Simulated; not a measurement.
# The Hf2COF MXene monolayer between two gates

Wanted: Fermi level and gate voltage of the Hf2COF MXene monolayer as it is charged.

Program: an electronic-structure code. Level of theory: plane-wave DFT, PBEsol-D3(BJ), built-in PAW, in the first sound run; inputs show where later runs differ. Results are calculated unless marked as measured.

### Step 1. Set-up

The cell holds 5 atoms: 1 F, 2 Hf, 1 C and 1 O. Cell: a = 3.289 Å, b = 3.289 Å, c = 40.572 Å, α = 90.0°, β = 90.0°, γ = 120.0°. Vacuum lies along c.

### Step 2. Relaxation

The starting cell is a guess, so the in-plane lattice and the atoms are relaxed first, with the slab cut off from its images along the normal.

Input file input.yaml:

```yaml
crystal:
  lattice:
    - [3.289, 0.0, 0.0]
    - [-1.6445, 2.848357553, 0.0]
    - [0.0, 0.0, 40.5718145983]
  atoms:
    - { symbol: F, position: [0.3333333333, 0.6666666667, 0.4411929853] }
    - { symbol: Hf, position: [0.6666666667, 0.3333333333, 0.4657812231], spin: 1.0 }
    - { symbol: C, position: [0.0, 0.0, 0.4977677583] }
    - { symbol: Hf, position: [0.3333333333, 0.6666666667, 0.5297542934], spin: 1.0 }
    - { symbol: O, position: [0.6666666667, 0.3333333333, 0.5588070147] }
  periodic: [true, true, false]
magnetization:
  spin_polarized: true
kpoints:
  mp_grid: { grid: [12, 12, 1] }
hamiltonian:
  xc: pbesol
  dispersion: d3bj
scf:
  occupations: { method: fermi_dirac, width: 0.05 }
  convergence: { dr2_threshold: 1.0e-09 }
relax:
  f_tol: 0.004
  max_steps: 90
  cell: {}
output:
  write_potential: true
  write_density: true
  volumetric_format: npy
```

On the command line:

```console
$ dft run input.yaml --threads 8 --pin off --max-ram 12288MiB --backend cpu --events-out ev --progress --plain --runs-dir out
```

Numbers of over 12 decimals in the logs are rounded to 6 here.

What it wrote:

```text
Warning: relax.cell: scf.convergence.dr2_threshold = 1e-9 eV is looser than the 2.29140738368e-10 eV advised for a relaxation that steers and ends on the stress (1e-10 eV for each atom of the cell: 5, times the square of relax.cell.stress_2d_tol = 0.05 N/m over 14.8 Å (the atoms' height at the walk's start and 5 Å past either face), 3.385e-2 GPa, over a crystal's default 0.05). What an SCF threshold leaves in a stress goes as its square root, and in the free energy as the threshold itself, and one threshold admits the most on a small cell: [figures from the program's tests cut] Set scf.convergence.dr2_threshold to 2.29140738368e-10 eV or tighter. [rest of the remark cut]
Engine: dft, x86_64-unknown-linux-gnu
Pseudopotentials: kind: paw
Pseudopotential: F, paw, valence charge 7, recommended cutoff 420 eV (normal), F.paw
Pseudopotential: Hf, paw, valence charge 26, recommended cutoff 420 eV (normal), Hf.paw
Pseudopotential: C, paw, valence charge 4, recommended cutoff 420 eV (normal), C.paw
Pseudopotential: O, paw, valence charge 6, recommended cutoff 420 eV (normal), O.paw
Functional definition: PBEsol
  exchange = pbesol_x
  correlation = pbesol_c
Crystal: 5 atoms, lattice volume = 380.087 Å³
Basis set: ecut = 420 eV, 7587 PW (Γ), exchange–correlation on 48×48×576 points (8 copies of the dense FFT grid, shifted against one another)
Bands: 43, of which v1, the nominal top of the filled ones, is band 35 counted from 1 (34 counted from 0)
Symmetry: 6 space group operations
Space group: P3m1 (ITA 156), of the structure as read, at distance tolerance 7.2e-5 Å
Magnetic group: BNS 156.49 (UNI 1279), of the structure as read, at distance tolerance 7.2e-5 Å
k-points: 19 of 144 (time reversal used)
Non-local potential: F, projectors of the file, l = 0: 2, l = 1: 2, l = 2: 1
Non-local potential: Hf, projectors of the file, l = 0: 3, l = 1: 2, l = 2: 2, l = 3: 3
Non-local potential: C, projectors of the file, l = 0: 2, l = 1: 2, l = 2: 1
Non-local potential: O, projectors of the file, l = 0: 2, l = 1: 2, l = 2: 1
PAW form: soft (Blöchl's): semilocal exchange-correlation on the pseudo side does not see the compensation charge
PAW frozen core: F, regenerated for the run's functional, and the local potential with it (the file was generated under x = pbe(κ = 0.804, μ = 0.219515), c = pbe(β = 0.066725))
PAW frozen core: Hf, regenerated for the run's functional, and the local potential with it (the file was generated under x = pbe(κ = 0.804, μ = 0.219515), c = pbe(β = 0.066725))
PAW frozen core: C, regenerated for the run's functional, and the local potential with it (the file was generated under x = pbe(κ = 0.804, μ = 0.219515), c = pbe(β = 0.066725))
PAW frozen core: O, regenerated for the run's functional, and the local potential with it (the file was generated under x = pbe(κ = 0.804, μ = 0.219515), c = pbe(β = 0.066725))
PAW one-centre angular grid: F, 110 points (default); XC on 64 Gauss nodes
PAW one-centre angular grid: Hf, 590 points (default); XC on 64 Gauss nodes
PAW one-centre angular grid: C, 110 points (default); XC on 64 Gauss nodes
PAW one-centre angular grid: O, 110 points (default); XC on 64 Gauss nodes
Initial density: superposition of atomic densities (neutral atoms: chi_scale 0, normalization atom)
Starting moments: Σ|m| = 2 μB on 2 of 5 sites
Initial wavefunctions: pseudopotential atomic-orbital guess
Functional: x = pbesol(κ = 0.804, μ = 0.123457), c = pbesol(β = 0.046)
SCF iter   1: F=—  HF=-32815.016091 eV  |F-HF|=—  |Δ(HF+E_count)|=         —  Δρ=2.97e-2 (↑2.97e-2 ↓2.86e-2)  dr2=2.76e1  dr2_m=1.56e-1  M=0.446 μB ∫|m|=0.585 μB  β_m=0.30  ethr=3.10e-3  ⟨swp⟩=15.0  Hψ=10696  notcnv=0
Mixer restart at iter 1: flushing history
preconditioner: auto → Resta (q_TF=auto, 2.053 Å⁻¹)  ε∞=1.7  [insulator: Δε(μ)=0.279 eV  Ē_g=17.740 eV  σ=0.050 eV  W_gap=0.88  n_scr=26 (ndim 8)  ℏωp=15.4 eV  f_vac=0.807  D(μ)=0.31/eV (n_scr^D=4)  ε∞_Penn≈1.7  vacuum switching on, ρ_ref=2.3e-2 e/Å³]
spin=Collinear: Resta preconditioning applied to the charge; magnetization (m = ρ↑ − ρ↓) channel mixes plain (no charge-response kernel on spin).
SCF iter   2: F=—  HF=-32810.429818 eV  |F-HF|=—  |Δ(HF+E_count)|=    4.59e0  Δρ=1.58e-2 (↑1.58e-2 ↓1.58e-2)  dr2=2.09e1  dr2_m=8.09e-2  M=0.565 μB ∫|m|=0.626 μB  β_m=0.26  ethr=3.10e-3  ⟨swp⟩=8.2  Hψ=5185  notcnv=0  defer=92
preconditioner: auto → LDOS  [metal: Δε(μ)=0.020 eV  Ē_g=17.766 eV  σ=0.050 eV  W_gap=0.10  n_scr=26 (ndim 8)  ℏωp=15.4 eV  f_vac=0.810  D(μ)=2.89/eV (n_scr^D=14)]
spin=Collinear: LDOS preconditioning applied to the charge; magnetization (m = ρ↑ − ρ↓) channel mixes plain (no charge-response kernel on spin).
SCF iter   3: F=—  HF=-32810.018881 eV  |F-HF|=—  |Δ(HF+E_count)|=   4.11e-1  Δρ=1.11e-2 (↑1.11e-2 ↓9.97e-3)  dr2=2.45e0  dr2_m=6.26e-2  M=0.388 μB ∫|m|=0.492 μB  β_m=0.53  ethr=3.10e-3  ⟨swp⟩=5.4  Hψ=3396  notcnv=0  defer=69
SCF iter   4: F=—  HF=-32809.841092 eV  |F-HF|=—  |Δ(HF+E_count)|=   1.78e-1  Δρ=5.54e-3 (↑5.54e-3 ↓5.39e-3)  dr2=6.12e0  dr2_m=1.12e-2  M=0.217 μB ∫|m|=0.306 μB  β_m=0.47  ethr=3.10e-3  ⟨swp⟩=8.4  Hψ=4023  notcnv=0  defer=135  recentre
SCF iter   5: F=—  HF=-32809.614481 eV  |F-HF|=—  |Δ(HF+E_count)|=   2.27e-1  Δρ=2.98e-3 (↑2.51e-3 ↓2.98e-3)  dr2=7.41e-1  dr2_m=4.27e-3  M=0.193 μB ∫|m|=0.261 μB  β_m=0.62  ethr=3.10e-3  ⟨swp⟩=5.0  Hψ=2634  notcnv=0  defer=129
SCF iter   6: F=—  HF=-32809.593212 eV  |F-HF|=—  |Δ(HF+E_count)|=   2.13e-2  Δρ=1.07e-3 (↑9.74e-4 ↓1.07e-3)  dr2=2.12e-2  dr2_m=1.27e-3  M=0.114 μB ∫|m|=0.148 μB  β_m=0.68  ethr=1.07e-3  ⟨swp⟩=5.1  Hψ=3034  notcnv=0  defer=107
SCF iter   7: F=—  HF=-32809.601652 eV  |F-HF|=—  |Δ(HF+E_count)|=         —  Δρ=5.94e-4 (↑5.94e-4 ↓5.72e-4)  dr2=7.73e-3  dr2_m=7.24e-4  M=0.049 μB ∫|m|=0.067 μB  β_m=0.68  ethr=3.08e-5  ⟨swp⟩=5.2  Hψ=4353  notcnv=0  defer=98
SCF iter   8: F=—  HF=-32809.601974 eV  |F-HF|=—  |Δ(HF+E_count)|=   3.22e-4  Δρ=2.87e-4 (↑2.53e-4 ↓2.87e-4)  dr2=3.36e-3  dr2_m=1.80e-4  M=0.028 μB ∫|m|=0.037 μB  β_m=0.79  ethr=1.12e-5  ⟨swp⟩=4.1  Hψ=3658  notcnv=0  defer=90
SCF iter   9: F=—  HF=-32809.602058 eV  |F-HF|=—  |Δ(HF+E_count)|=   8.32e-5  Δρ=1.11e-4 (↑9.89e-5 ↓1.11e-4)  dr2=5.95e-4  dr2_m=2.78e-5  M=0.013 μB ∫|m|=0.018 μB  β_m=0.84  ethr=4.87e-6  ⟨swp⟩=3.2  Hψ=2735  notcnv=0  defer=96
SCF iter  10: F=—  HF=-32809.602100 eV  |F-HF|=—  |Δ(HF+E_count)|=   4.22e-5  Δρ=4.06e-5 (↑3.33e-5 ↓4.06e-5)  dr2=3.82e-5  dr2_m=2.44e-6  M=0.004 μB ∫|m|=0.006 μB  β_m=0.85  ethr=8.62e-7  ⟨swp⟩=3.6  Hψ=3535  notcnv=0  defer=91
[...]
relax step   8: F+E_penalty+E_count = -32810.60865012 eV  Δ(F+E_penalty+E_count) = +1.099e-6 eV  max|allowed force component| = 1.329e-3 eV/Å  Δτ_max = 0.0005 Å  P = -0.005 N/m  Ω = 362.531 Å³  energy of the carried Pulay correction = +1.025e-2 eV  fix = [c, alpha, beta]  reactions: c -0.000 N/m  (5 SCF iters, accepted)
relax step   9: F+E_penalty+E_count = -32810.60093076 eV  Δ(F+E_penalty+E_count) = +7.719e-3 eV  max|allowed force component| = 9.058e-4 eV/Å  Δτ_max = 0.0000 Å  P = -0.181 N/m  Ω = 362.531 Å³  fix = [c, alpha, beta]  reactions: c -0.000 N/m  stress off target by 1.81e-1 N/m on what of the cell is left free  SCF on the basis re-selected at this cell (its energy is not comparable with the rows above)  (7 SCF iters)
relax step  10: F+E_penalty+E_count = -32810.60124064 eV  Δ(F+E_penalty+E_count) = -3.099e-4 eV  max|allowed force component| = 1.395e-3 eV/Å  Δτ_max = 0.0013 Å  P = -0.005 N/m  Ω = 362.119 Å³  energy of the carried Pulay correction = +2.512e-4 eV  fix = [c, alpha, beta]  reactions: c -0.000 N/m  (7 SCF iters, accepted)
iter 1 solved again at ethr=4.24e-7 eV; its pass at ethr=3.10e-3 eV (dr2=2.92e-4 eV) is discarded
SCF iter   1: F=—  HF=-32810.601013 eV  |F-HF|=—  |Δ(HF+E_count)|=         —  Δρ=2.44e-6 (↑2.44e-6 ↓2.42e-6)  dr2=2.08e-8  dr2_m=1.05e-11  M=0.000 μB ∫|m|=0.000 μB  β_m=0.65  ethr=4.24e-7  ⟨swp⟩=6.1  Hψ=18177  notcnv=0
eigensolver tolerance schedule: the retry pair's looser diagonalisation over-reported the residual by 14022.21 of it (diagonalisation noise at an unbounded share of the residual, at the tolerance the schedule requests for it); recorded, not acted on — ethr = c·dr2/N_el stays at c = 1.0e-1
preconditioner: auto → LDOS  [metal: Δε(μ)=0.114 eV  Ē_g=18.071 eV  σ=0.050 eV  W_gap=0.47  n_scr=26 (ndim 8)  ℏωp=15.7 eV  f_vac=0.817  D(μ)=1.82/eV (n_scr^D=12)]
spin=Collinear: LDOS preconditioning applied to the charge; magnetization (m = ρ↑ − ρ↓) channel mixes plain (no charge-response kernel on spin).
SCF iter   2: F=—  HF=-32810.601011 eV  |F-HF|=—  |Δ(HF+E_count)|=   2.45e-6  Δρ=1.38e-6 (↑1.36e-6 ↓1.38e-6)  dr2=1.44e-8  dr2_m=2.60e-12  M=0.000 μB ∫|m|=0.000 μB  β_m=0.38  ethr=3.02e-11  ⟨swp⟩=7.0  Hψ=8033  notcnv=0
SCF iter   3: F=—  HF=-32810.601011 eV  |F-HF|=—  |Δ(HF+E_count)|=   1.75e-9  Δρ=7.63e-7 (↑7.45e-7 ↓7.63e-7)  dr2=2.93e-9  dr2_m=2.34e-12  M=0.000 μB ∫|m|=0.000 μB  β_m=0.69  ethr=2.08e-11  ⟨swp⟩=2.7  Hψ=2781  notcnv=0
SCF iter   4: F=-32810.601011 eV  HF=-32810.601011 eV  |F-HF|=1.23e-9  |Δ(HF+E_count)|=  5.09e-10  Δρ=1.95e-7 (↑1.95e-7 ↓1.90e-7)  dr2=2.24e-10  dr2_m=3.61e-13  M=0.000 μB ∫|m|=0.000 μB  ethr=1.45e-12  ⟨swp⟩=17.4  Hψ=18201  notcnv=0
the starting moments were not kept: the SCF closed with an absolute magnetisation of 1.4e-6 μB, where they sum to 2 μB in size (2 sites). That is at most 0.1 of that sum. Measured as dr2_m measures the in/out step, that magnetisation stands 1.7e-13 eV from none, at or under the dr2_threshold of 1.0e-9 eV: it is no larger than a step whose dr2_m would equal this threshold.
SCF 11 converged in 4 iterations: F = -32810.601011 eV  dr2 = 2.24e-10
relax step  11: F+E_penalty+E_count = -32810.60101067 eV  Δ(F+E_penalty+E_count) = +2.300e-4 eV  max|allowed force component| = 1.474e-3 eV/Å  Δτ_max = 0.0000 Å  P = -0.008 N/m  Ω = 362.119 Å³  fix = [c, alpha, beta]  reactions: c -0.000 N/m  stress off target by 8.18e-3 N/m on what of the cell is left free  SCF on the basis re-selected at this cell (its energy is not comparable with the rows above)  (4 SCF iters)
basis re-selected at this cell: Δ(F+E_penalty+E_count) = +2.300e-4 eV, ΔP = -0.003 N/m vs the last step (what re-selecting the basis moved, of the pressure what is left beyond the Pulay correction that the steps carried, after the strain that the cell walked since its last selection, with what the two solves' SCF thresholds leave and, on support functions, any second-order correction that the steps lacked; it is no m [...]
WARN: The output density's exchange-correlation potential varies sharply where the density is thin. Do not read a vacuum level from v_tot or v_xc, or from such a field of the output density. On a cell that repeats whose density bears no net charge and no dipole along the vacuum's axis use v_es (v_loc + v_h of the components); under efield.dipole_correction with no amplitude use v_es + v_field, which holds any externa [...]
SCF converged after 4 iterations
Magnetization: 0.0000 μB (34.5000 up, 34.5000 down)
Absolute magnetization: 0.0000 μB (∫|ρ↑−ρ↓|, with the PAW one-centre terms)
Spin contamination: 0.0000 ħ² per cell (⟨S²⟩ above its minimum at these occupations)
Per-site moments (μB) at R_I (Å): [(6.776811064352349e-9, 0.938566), (2.5955975838663777e-7, 0.911264), (-2.2227868771164895e-7, 0.911264), (5.5683253396644844e-8, 0.863823), (4.650498860505981e-8, 0.863823)]
Free energy (F): -32810.601011 eV
Harris-Foulkes:  -32810.601011 eV  (|F-HF|=1.23e-9)
Internal energy: -32810.586434 eV  (E = F + TS)
E sigma→0 (E₀):  -32810.593723 eV
Entropy (-TS):   -0.014576 eV (-2.915 meV/atom)
Fermi energy:    -4.241418 eV
--- Per-component energies (eV) ---
  E_band       = -1478.333234
  E_kinetic    = 1319.618386
  E_local      = -411072.264853  (includes V_loc(G=0)·N_el)
  E_nonlocal   = -2326.674594
  E_hartree    = 204328.832267
  E_xc         = -796.262703
  E_vxc        = -788.501100  (∫ρ·V_xc dr)
  E_paw        = -14055.622890  (= ΣΔE_a)
  E_vpaw       = 2731.819570  (= ΣTr[D̂ρ^β])
  E_aug_tail   = 0.004479  (compensation charges beyond the density's cutoff)
  E_ewald      = 189790.000656
  E_disp       = -0.818197  (pairwise vdW)
  E_core_change = 2.601014  (= ΣΔE_core)
  E_smearing   = -0.014576  (= −TS)
  E_closure    = -0.000000  (closes the sum)
  Σ components = -32810.601011   (vs F -32810.601011, Δ=0.00e0)
--- Forces (eV/Å), atoms counted from 1 ---
  atom   1  F      0.00000000    -0.00000000     0.00069751
  atom   2  Hf    -0.00000000     0.00000000    -0.00101368
  atom   3  C      0.00000000    -0.00000000    -0.00029820
  atom   4  Hf    -0.00000000     0.00000000     0.00147442
  atom   5  O      0.00000000     0.00000000    -0.00085917
  max |Σ_I F_I| component: 8.88e-7 eV/Å
--- 2D stress c σ (N/m, compression-positive) ---
       -0.008180       0.000000      -0.000000
        0.000000      -0.008180       0.000000
       -0.000000       0.000000      -0.000000
  P = ½ c Tr σ = -0.0082 N/m
--- Band table (eV; the first three rows and the last of 38) ---
  k-point 0 ↑: bands = [... 31 lower, -7.7419, -6.5541, -6.5541, -3.2846, -3.2846, -3.2469, -2.5399, -1.0754, ... 4 higher]
  k-point 1 ↑: bands = [... 31 lower, -7.6404, -6.8747, -6.6263, -3.6722, -3.1644, -2.9609, -2.5350, -1.0825, ... 4 higher]
  k-point 2 ↑: bands = [... 31 lower, -7.7921, -7.2679, -6.7877, -4.1469, -2.9801, -2.7795, -2.1680, -1.0633, ... 4 higher]
  k-point 18 ↓: bands = [... 31 lower, -8.2350, -7.9617, -7.7538, -3.2806, -2.3938, -2.0117, -0.7427, -0.6527, ... 4 higher]
  the weakly bound empty levels are not read free of the cell's end (no_gap_told)
--- Relaxed structure (9 steps of the walk, 8 accepted, 2 SCFs on fresh bases) ---
  F+E_penalty+E_count = -32810.60101067 eV   max|allowed force component| = 1.474e-3 eV/Å   (the final SCF, on the basis selected at the relaxed cell)
  cell:  # Å, volume = 362.1188 Å³
    - [3.210318, 0, 0]
    - [-1.605159, 2.780217, 0]
    - [0, 0, 40.5718145983]
  atoms:
    - { symbol: F, position: [0.333333, 0.666667, 0.436294] }
    - { symbol: Hf, position: [0.666667, 0.333333, 0.468822] }
    - { symbol: C, position: [3.1112099939343027e-19, 0, 0.498449] }
    - { symbol: Hf, position: [0.333333, 0.666667, 0.532857] }
    - { symbol: O, position: [0.666667, 0.333333, 0.556880] }
```

Elapsed: 2.4 min, on 8 threads of Intel Xeon Platinum 8259CL at 2.50GHz (Skylake/Cascade Lake), shared host; peak memory 1.4 GiB.

Step by step:

```
step  energy less that of the first step (eV)  largest force component (eV/Å)  volume (Å³)
   1                                   0.0000                          4.0595       380.09
   2                                  -0.8522                          2.1147       360.59
   3                                  -0.9881                          0.5550       362.12
   4                                  -0.9913                          0.6179       366.09
   5                                  -1.0064                          0.0402       362.57
   6                                  -1.0064                          0.0323       362.68
   7                                  -1.0065                          0.0061       362.53
   8                                  -1.0065                          0.0013       362.53
  9*                                  -0.9988                          0.0009       362.53
  10                                  -0.9991                          0.0014       362.12
 11*                                  -0.9989                          0.0015       362.12
```

Relaxation steps marked * repeat the geometry before them on a plane-wave basis chosen anew for their cell, so energy and pressure can jump there. Relaxation step 6 was tried and not accepted.

Forces are held to the 6 operations that the run works with; a distortion that breaks them can't arise in this run.

```
cell as run  before  after  change
      a (Å)   3.289  3.210  -2.4 %
      b (Å)   3.289  3.210  -2.4 %
```

The atoms that moved most (Å, along periodic axes as changes of fractional coordinates times the final cell, across vacuum about the mean position):

```
atom     dx     dy      dz  length
  F1  0.000  0.000  -0.199   0.199
 Hf4  0.000  0.000   0.126   0.126
 Hf2  0.000  0.000   0.123   0.123
  O5  0.000  0.000  -0.078   0.078
  C3  0.000  0.000   0.028   0.028
```

Final coordinates:

```xyz
5
Lattice="3.2103 0.0000 0.0000 -1.6052 2.7802 0.0000 0.0000 0.0000 40.5718" Properties=species:S:1:pos:R:3
F     0.0000    1.8535   17.7013
Hf    1.6052    0.9267   19.0210
C     0.0000    0.0000   20.2230
Hf    0.0000    1.8535   21.6190
O     1.6052    0.9267   22.5936
```

Numbers from this step:

```
energy at zero smearing : -32810.5937 eV
```

The lattice constant a goes from 3.289 to 3.210 Å.

(Part 1 of 4 ends here.)

[Logs are printed without paths, hosts, clocks, repeated set-up lines and the standing remarks that a program may print on its own settings, such as how far it seeks lower states.]

[Hosts, paths, dates, database ids (printed as entryN), source tags and the programs' standing remarks are cut or masked in the printed files.]

[Maps of the electrostatic potential energy from the program leave out the sawtooth potential of an applied field or a dipole correction, so their vacuum need not be flat; planar profiles and work functions include it.]
